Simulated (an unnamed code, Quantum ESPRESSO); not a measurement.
# Mode couplings of ScCo (Pm-3m) in a second program, part 2 of 7

Each step names its level of theory.

So far. Step 2 (Relaxing cell and atoms): The largest force is now zero by symmetry and the largest stress component 0.025 GPa. Step 3 (Ground state with pw.x): With these potentials, mesh and smearing the cell is at -0.36 GPa. The relaxed cell has a = 3.072 Å (conventional setting).

### Step 4. Phonons and couplings with ph.x: Methfessel–Paxton smearing of 0.2 eV

Level of this step: DFT PBEsol, scalar-relativistic, plane waves, GBRV ultrasoft pseudopotentials (Quantum ESPRESSO).

ph.x gives each mode's frequency and linewidth; λ of a mode follows from Gaussian double-delta sums over the k mesh, here at four widths.

ph.in reads:

```
phonons and couplings
 &inputph
    prefix='x',
    outdir='./tmp',
    tr2_ph=1.0d-15,
    fildyn='x.dyn',
    fildvscf='dvscf',
    ldisp=.true.,
    nq1=2,
    nq2=2,
    nq3=2,
    electron_phonon='simple',
    el_ph_ngauss=0,
    el_ph_sigma=0.00734986,
    el_ph_nsigma=4,
    alpha_mix(1)=0.5,
    amass(1)=44.9559,
    amass(2)=58.9332,
 /
```

On the command line:

```console
$ OMP_NUM_THREADS=1 mpirun -n 4 ph.x -nk 4 -in ph.in > ph.x.log
```

Output:

```text
[banner, memory and clock lines left out]
Program PHONON v.7.5

     ./tmp/x.save/

     IMPORTANT: XC functional enforced from input :
     Exchange-correlation= PBESOL
                           (   1   4  10   8   0   0   0)
     Any further DFT definition will be discarded
     Please, verify this is what you really want

     G-vector sticks info

     Check: negative core charge=   -0.000020
     Reading collected, re-writing distributed wavefunctions in ./tmp/

     Dynamical matrices for ( 2, 2, 2)  uniform grid of q-points
     (   4 q-points):
       N         xq(1)         xq(2)         xq(3)
       1   0.000000000   0.000000000   0.000000000
       2   0.000000000   0.000000000  -0.500000000
       3   0.000000000  -0.500000000  -0.500000000
       4  -0.500000000  -0.500000000  -0.500000000

     Number and degeneracy of irreps per q-point
       N         xq(1)         xq(2)         xq(3)   N irreps
       1   0.000000000   0.000000000   0.000000000       2
        3   3
       2   0.000000000   0.000000000  -0.500000000       4
        1   2   1   2
       3   0.000000000  -0.500000000  -0.500000000       4
        1   1   2   2
       4  -0.500000000  -0.500000000  -0.500000000       2
        3   3

     Saving dvscf to file. Distribute only q points, not irreducible representations.

     Calculation of q =    0.0000000   0.0000000   0.0000000

     phonons and couplings

     bravais-lattice index     =            1
     lattice parameter (alat)  =       5.8055  a.u.
     unit-cell volume          =     195.6720 (a.u.)^3
     number of atoms/cell      =            2
     number of atomic types    =            2
     kinetic-energy cut-off    =      52.0000  Ry
     charge density cut-off    =     416.0000  Ry
     convergence threshold     =      1.0E-15
     beta                      =       0.5000
     number of iterations used =            4
     Exchange-correlation= PBESOL
                           (   1   4  10   8   0   0   0)

     celldm(1)=    5.80554  celldm(2)=    0.00000  celldm(3)=    0.00000
     celldm(4)=    0.00000  celldm(5)=    0.00000  celldm(6)=    0.00000

     crystal axes: (cart. coord. in units of alat)
               a(1) = (  1.0000  0.0000  0.0000 )
               a(2) = (  0.0000  1.0000  0.0000 )
               a(3) = (  0.0000  0.0000  1.0000 )

     reciprocal axes: (cart. coord. in units 2 pi/alat)
               b(1) = (  1.0000  0.0000  0.0000 )
               b(2) = (  0.0000  1.0000  0.0000 )
               b(3) = (  0.0000  0.0000  1.0000 )

     Atoms inside the unit cell:

     Cartesian axes

     site n.  atom      mass           positions (alat units)
        1  Sc     44.9559   tau(    1) = (    0.50000    0.50000    0.50000  )
        2  Co     58.9332   tau(    2) = (    0.00000    0.00000    0.00000  )

     Computing dynamical matrix for
                    q = (   0.0000000   0.0000000   0.0000000 )

     49 Sym.Ops. (with q -> -q+G )

     G cutoff =  355.1562  (  28113 G-vectors)     FFT grid: ( 40, 40, 40)
     G cutoff =  177.5781  (   9843 G-vectors)  smooth grid: ( 27, 27, 27)

     number of k points=    20  Methfessel-Paxton smearing, width (Ry)=  0.0147

     PseudoPot. # 1 for Sc read from file:
     ./pseudo/Sc.upf
     Pseudo is Ultrasoft + core correction, Zval = 11.0
     Using radial grid of  849 points,  6 beta functions with:
                l(1) =   0
                l(2) =   0
                l(3) =   1
                l(4) =   1
                l(5) =   2
                l(6) =   2
     Q(r) pseudized with  6 coefficients,  rinner =    1.200   1.200   1.200
                                                       1.200   1.200

     PseudoPot. # 2 for Co read from file:
     ./pseudo/Co.upf
     Pseudo is Ultrasoft + core correction, Zval = 17.0
     Using radial grid of  863 points,  6 beta functions with:
                l(1) =   0
                l(2) =   0
                l(3) =   1
                l(4) =   1
                l(5) =   2
                l(6) =   2
     Q(r) pseudized with  8 coefficients,  rinner =    1.200   1.200   1.200
                                                       1.200   1.200

     Mode symmetry, O_h (m-3m)  point group:

     Atomic displacements:
     There are    2 irreducible representations

     Representation     1      3 modes -  To be done

     Representation     2      3 modes -  To be done

     Alpha used in Ewald sum =   2.8000

     Representation #   1 modes #   1   2   3

     Self-consistent Calculation

     Pert. #  1: Fermi energy shift (Ry) =     0.0000E+00     0.0000E+00
     Pert. #  2: Fermi energy shift (Ry) =     0.0000E+00     0.0000E+00
     Pert. #  3: Fermi energy shift (Ry) =     0.0000E+00     0.0000E+00

      thresh= 1.000E-02 alpha_mix =  0.500 |ddv_scf|^2 =  1.186E-05

     Pert. #  1: Fermi energy shift (Ry) =     0.0000E+00     0.0000E+00
     Pert. #  2: Fermi energy shift (Ry) =     0.0000E+00     0.0000E+00
     Pert. #  3: Fermi energy shift (Ry) =     0.0000E+00     0.0000E+00

      thresh= 3.444E-04 alpha_mix =  0.500 |ddv_scf|^2 =  2.988E-07

     Pert. #  1: Fermi energy shift (Ry) =     0.0000E+00     0.0000E+00
     Pert. #  2: Fermi energy shift (Ry) =     0.0000E+00     0.0000E+00
     Pert. #  3: Fermi energy shift (Ry) =     0.0000E+00     0.0000E+00

      thresh= 5.466E-05 alpha_mix =  0.500 |ddv_scf|^2 =  1.703E-08

     Pert. #  1: Fermi energy shift (Ry) =     0.0000E+00     0.0000E+00
     Pert. #  2: Fermi energy shift (Ry) =     0.0000E+00     0.0000E+00
     Pert. #  3: Fermi energy shift (Ry) =     0.0000E+00     0.0000E+00

      thresh= 1.305E-05 alpha_mix =  0.500 |ddv_scf|^2 =  2.245E-10

     Pert. #  1: Fermi energy shift (Ry) =     0.0000E+00     0.0000E+00
     Pert. #  2: Fermi energy shift (Ry) =     0.0000E+00     0.0000E+00
     Pert. #  3: Fermi energy shift (Ry) =     0.0000E+00     0.0000E+00

      thresh= 1.498E-06 alpha_mix =  0.500 |ddv_scf|^2 =  8.135E-12

     Pert. #  1: Fermi energy shift (Ry) =     0.0000E+00     0.0000E+00
[...]
thresh= 2.852E-07 alpha_mix =  0.500 |ddv_scf|^2 =  1.286E-13

[...]
thresh= 3.586E-08 alpha_mix =  0.500 |ddv_scf|^2 =  2.485E-14

[...]
thresh= 1.576E-08 alpha_mix =  0.500 |ddv_scf|^2 =  4.611E-17

     End of self-consistent calculation

     Convergence has been achieved

     Representation #   2 modes #   4   5   6

     Self-consistent Calculation

[...]
thresh= 1.000E-02 alpha_mix =  0.500 |ddv_scf|^2 =  2.529E-06

[...]
thresh= 1.590E-04 alpha_mix =  0.500 |ddv_scf|^2 =  2.219E-08

[...]
k = 0.0000-0.5000-0.5000 (  1228 PWs)   bands (ev):

[...]
k = 0.1667 0.1667 0.1667 (  1244 PWs)   bands (ev):

[...]
k = 0.1667 0.1667 0.3333 (  1235 PWs)   bands (ev):

[...]
k = 0.1667 0.1667-0.5000 (  1250 PWs)   bands (ev):

[...]
k = 0.1667 0.3333 0.3333 (  1237 PWs)   bands (ev):

[...]
k =-0.3333-0.1667-0.1667 (  1235 PWs)   bands (ev):

[...]
k = 0.1667 0.3333-0.5000 (  1242 PWs)   bands (ev):

[...]
k =-0.3333-0.1667-1.0000 (  1231 PWs)   bands (ev):

[...]
k = 0.1667-0.5000-0.5000 (  1232 PWs)   bands (ev):

[...]
k =-0.3333-1.0000-1.0000 (  1233 PWs)   bands (ev):

[...]
k = 0.3333 0.3333 0.3333 (  1229 PWs)   bands (ev):

[...]
k =-0.1667-0.1667-0.1667 (  1244 PWs)   bands (ev):

[...]
k = 0.3333 0.3333-0.5000 (  1232 PWs)   bands (ev):

[...]
k =-0.1667-0.1667-1.0000 (  1261 PWs)   bands (ev):

[...]
k = 0.3333-0.5000-0.5000 (  1244 PWs)   bands (ev):

[...]
k =-0.1667-1.0000-1.0000 (  1261 PWs)   bands (ev):

[...]
8.5442  12.0197  12.0252  13.8178  13.8178  13.9259  16.4781  16.7349
    18.6050  18.6050  19.3578  22.1079  25.0623  25.0623  29.9554  31.2573

          k =-0.5000-0.5000-0.5000 (  1208 PWs)   bands (ev):

   -79.4484 -42.9014 -42.9014 -42.9014 -33.5128 -12.5346 -12.5346 -12.5346
    13.0194  13.0194  13.0194  13.6785  13.6785  13.6785  14.5432  14.5432
    20.1591  20.1591  21.0729  23.5750  23.5750  23.5750  25.8155  25.8155

          k =-1.0000-1.0000-1.0000 (  1237 PWs)   bands (ev):

   -79.4512 -42.8877 -42.8877 -42.8877 -33.6474 -12.2164 -12.2164 -12.2164
     8.0127  11.8077  11.8077  13.8602  13.8602  13.8602  16.7182  16.7182
    19.4455  19.4455  19.4455  23.7251  23.7251  23.7251  30.6289  30.6289

     the Fermi energy is    14.8101 ev

     Writing config to output data dir ./tmp/_ph0/x.q_4/x.save/ :
     XML data file

     phonons and couplings

     bravais-lattice index     =            1
     lattice parameter (alat)  =       5.8055  a.u.
     unit-cell volume          =     195.6720 (a.u.)^3
     number of atoms/cell      =            2
     number of atomic types    =            2
     kinetic-energy cut-off    =      52.0000  Ry
     charge density cut-off    =     416.0000  Ry
     convergence threshold     =      1.0E-15
     beta                      =       0.5000
     number of iterations used =            4
     Exchange-correlation= PBESOL
                           (   1   4  10   8   0   0   0)

     celldm(1)=    5.80554  celldm(2)=    0.00000  celldm(3)=    0.00000
     celldm(4)=    0.00000  celldm(5)=    0.00000  celldm(6)=    0.00000

     crystal axes: (cart. coord. in units of alat)
               a(1) = (  1.0000  0.0000  0.0000 )
               a(2) = (  0.0000  1.0000  0.0000 )
               a(3) = (  0.0000  0.0000  1.0000 )

     reciprocal axes: (cart. coord. in units 2 pi/alat)
               b(1) = (  1.0000  0.0000  0.0000 )
               b(2) = (  0.0000  1.0000  0.0000 )
               b(3) = (  0.0000  0.0000  1.0000 )

     Atoms inside the unit cell:

     Cartesian axes

     site n.  atom      mass           positions (alat units)
        1  Sc     44.9559   tau(    1) = (    0.50000    0.50000    0.50000  )
        2  Co     58.9332   tau(    2) = (    0.00000    0.00000    0.00000  )

     Computing dynamical matrix for
                    q = (  -0.5000000  -0.5000000  -0.5000000 )

     49 Sym.Ops. (with q -> -q+G )

     G cutoff =  355.1562  (  28113 G-vectors)     FFT grid: ( 40, 40, 40)
     G cutoff =  177.5781  (   9843 G-vectors)  smooth grid: ( 27, 27, 27)

     number of k points=    40  Methfessel-Paxton smearing, width (Ry)=  0.0147

     PseudoPot. # 1 for Sc read from file:
     ./pseudo/Sc.upf
     Pseudo is Ultrasoft + core correction, Zval = 11.0
     Using radial grid of  849 points,  6 beta functions with:
[...]
l(5) =   2
                l(6) =   2
     Q(r) pseudized with  6 coefficients,  rinner =    1.200   1.200   1.200
                                                       1.200   1.200

     PseudoPot. # 2 for Co read from file:
     ./pseudo/Co.upf
     Pseudo is Ultrasoft + core correction, Zval = 17.0
     Using radial grid of  863 points,  6 beta functions with:
                l(1) =   0
                l(2) =   0
                l(3) =   1
                l(4) =   1
                l(5) =   2
                l(6) =   2
     Q(r) pseudized with  8 coefficients,  rinner =    1.200   1.200   1.200
                                                       1.200   1.200

     Mode symmetry, O_h (m-3m)  point group:

     Atomic displacements:
     There are    2 irreducible representations

     Representation     1      3 modes -  To be done

     Representation     2      3 modes -  To be done

     Alpha used in Ewald sum =   2.8000

     Representation #   1 modes #   1   2   3

     Self-consistent Calculation

[...]
End of self-consistent calculation

     Convergence has been achieved

     Representation #   2 modes #   4   5   6

     Self-consistent Calculation

      thresh= 1.000E-02 alpha_mix =  0.500 |ddv_scf|^2 =  2.356E-05

      thresh= 4.853E-04 alpha_mix =  0.500 |ddv_scf|^2 =  6.629E-07

      thresh= 8.142E-05 alpha_mix =  0.500 |ddv_scf|^2 =  3.881E-08

      thresh= 1.970E-05 alpha_mix =  0.500 |ddv_scf|^2 =  1.627E-10

      thresh= 1.275E-06 alpha_mix =  0.500 |ddv_scf|^2 =  9.011E-13

      thresh= 9.493E-08 alpha_mix =  0.500 |ddv_scf|^2 =  1.176E-13

      thresh= 3.429E-08 alpha_mix =  0.500 |ddv_scf|^2 =  1.405E-15

      thresh= 3.748E-09 alpha_mix =  0.500 |ddv_scf|^2 =  3.547E-18

     End of self-consistent calculation

     Convergence has been achieved

     Number of q in the star =    1
     List of q in the star:
          1  -0.500000000  -0.500000000  -0.500000000

     Diagonalizing the dynamical matrix

     q = (   -0.500000000  -0.500000000  -0.500000000 )

 **************************************************************************
     freq (    1) =       5.274246 [THz] =     175.929898 [cm-1]
     freq (    2) =       5.274246 [THz] =     175.929898 [cm-1]
     freq (    3) =       5.274246 [THz] =     175.929898 [cm-1]
     freq (    4) =       8.330780 [THz] =     277.884900 [cm-1]
     freq (    5) =       8.330780 [THz] =     277.884900 [cm-1]
     freq (    6) =       8.330780 [THz] =     277.884900 [cm-1]
 **************************************************************************

     Mode symmetry, O_h (m-3m)  point group:

     freq (   1-   3) =        175.9  [cm-1]   --> T_1u G_15  G_4-
     freq (   4-   6) =        277.9  [cm-1]   --> T_2g G_25' G_5+

     Gaussian Broadening:   0.007 Ry, ngauss=   0
     DOS = 11.297120 states/spin/Ry/Unit Cell at Ef= 14.817596 eV
     double delta at Ef =  7.898683
[...]
Gaussian Broadening:   0.015 Ry, ngauss=   0
     DOS = 12.736342 states/spin/Ry/Unit Cell at Ef= 14.787377 eV
     double delta at Ef = 88.550880
[...]
Gaussian Broadening:   0.022 Ry, ngauss=   0
     DOS = 11.800354 states/spin/Ry/Unit Cell at Ef= 14.766288 eV
     double delta at Ef =104.303287
[...]
lambda(    5)=  0.0010   gamma=    0.75 GHz
     lambda(    6)=  0.0010   gamma=    0.75 GHz

     Gaussian Broadening:   0.029 Ry, ngauss=   0
     DOS = 10.730046 states/spin/Ry/Unit Cell at Ef= 14.748461 eV
     double delta at Ef =105.496199
     lambda(    1)=  0.0110   gamma=    3.12 GHz
     lambda(    2)=  0.0110   gamma=    3.12 GHz
     lambda(    3)=  0.0110   gamma=    3.12 GHz
     lambda(    4)=  0.0021   gamma=    1.49 GHz
     lambda(    5)=  0.0021   gamma=    1.49 GHz
     lambda(    6)=  0.0021   gamma=    1.49 GHz
```

This step gave:

| Property | Result |
| --- | --- |
| highest frequency, solved or plainly interpolated | 304.8 cm⁻¹ |
| omega log against width | 30.3, 22.44, 21.92, 21.82 meV, at widths 0.1 to 0.4 eV |

As ph.x prints them, no sum rule imposed; at the zone centre the sum is no linewidth. Double-delta sums:

| q1 | q2 | q3 | star | mode | omega (meV) | lambda_q, sigma 0.1 eV | lambda_q, sigma 0.2 eV | lambda_q, sigma 0.3 eV | lambda_q, sigma 0.4 eV | half width at sigma 0.2 (meV) |
| --- | --- | --- | --- | --- | --- | --- | --- | --- | --- | --- |
| 0 | 0 | 0 | 1 | 1 | -1.243 | 0 | 0 | 0 | 0 | 0.001117 |
| 0 | 0 | 0 | 1 | 2 | -1.243 | 0 | 0 | 0 | 0 | 0.001117 |
| 0 | 0 | 0 | 1 | 3 | -1.243 | 0 | 0 | 0 | 0 | 0.001117 |
| 0 | 0 | 0 | 1 | 4 | 28.26 | 0.0043 | 0.0089 | 0.0077 | 0.0075 | 0.02089 |
| 0 | 0 | 0 | 1 | 5 | 28.26 | 0.0043 | 0.0089 | 0.0077 | 0.0075 | 0.02089 |
| 0 | 0 | 0 | 1 | 6 | 28.26 | 0.0043 | 0.0089 | 0.0077 | 0.0075 | 0.02089 |
| 0 | 0 | 0.5 | 3 | 1 | 17.86 | 0.0049 | 0.022 | 0.0242 | 0.0308 | 0.02064 |
| 0 | 0 | 0.5 | 3 | 2 | 17.86 | 0.0049 | 0.022 | 0.0242 | 0.0308 | 0.02064 |
| 0 | 0 | 0.5 | 3 | 3 | 21.42 | 0.0066 | 0.0192 | 0.0209 | 0.0221 | 0.02589 |
| 0 | 0 | 0.5 | 3 | 4 | 21.42 | 0.0066 | 0.0192 | 0.0209 | 0.0221 | 0.02589 |
| 0 | 0 | 0.5 | 3 | 5 | 23.09 | 0.0011 | 0.0016 | 0.0022 | 0.0041 | 0.002564 |
| 0 | 0 | 0.5 | 3 | 6 | 37.79 | 0.152 | 0.0763 | 0.0588 | 0.0561 | 0.3205 |
| 0 | 0.5 | 0.5 | 3 | 1 | 17.57 | 0.0214 | 0.079 | 0.0698 | 0.0654 | 0.07171 |
| 0 | 0.5 | 0.5 | 3 | 2 | 18.31 | 0.0114 | 0.0261 | 0.0233 | 0.0203 | 0.02572 |
| 0 | 0.5 | 0.5 | 3 | 3 | 18.31 | 0.0114 | 0.0261 | 0.0233 | 0.0203 | 0.02572 |
| 0 | 0.5 | 0.5 | 3 | 4 | 23.87 | 0.0011 | 0.0057 | 0.0068 | 0.008 | 0.009471 |
| 0 | 0.5 | 0.5 | 3 | 5 | 35.46 | 3.00e-4 | 0.0016 | 0.0016 | 0.0018 | 0.005914 |
| 0 | 0.5 | 0.5 | 3 | 6 | 35.46 | 3.00e-4 | 0.0016 | 0.0016 | 0.0018 | 0.005914 |
| 0.5 | 0.5 | 0.5 | 1 | 1 | 21.81 | 6.00e-4 | 0.0062 | 0.0079 | 0.011 | 0.008726 |
| 0.5 | 0.5 | 0.5 | 1 | 2 | 21.81 | 6.00e-4 | 0.0062 | 0.0079 | 0.011 | 0.008726 |
| 0.5 | 0.5 | 0.5 | 1 | 3 | 21.81 | 6.00e-4 | 0.0062 | 0.0079 | 0.011 | 0.008726 |
| 0.5 | 0.5 | 0.5 | 1 | 4 | 34.45 | 1.00e-4 | 7.00e-4 | 0.001 | 0.0021 | 0.002399 |
| 0.5 | 0.5 | 0.5 | 1 | 5 | 34.45 | 1.00e-4 | 7.00e-4 | 0.001 | 0.0021 | 0.002399 |
| 0.5 | 0.5 | 0.5 | 1 | 6 | 34.45 | 1.00e-4 | 7.00e-4 | 0.001 | 0.0021 | 0.002399 |

Mean over the q mesh without its centre; few wavevectors enter, so none of the widths can be taken as converged. Coupling constant λ, lambda against Gaussian width:

| Gaussian width (eV) | coupling constant λ, lambda |
| --- | --- |
| 0.100 | 0.0954 |
| 0.200 | 0.132 |
| 0.300 | 0.123 |
| 0.400 | 0.127 |

λ runs from 0.0954 at 0.1 eV to 0.127 at 0.4 eV.

[end of part 2 of 7]

[Logs are printed without paths, hosts, clocks, repeated set-up lines and the standing remarks that a program may print on its own settings, such as how far it seeks lower states.]

[Hosts, paths, dates, database ids (printed as entryN), source tags and the programs' standing remarks are cut or masked in the printed files.]
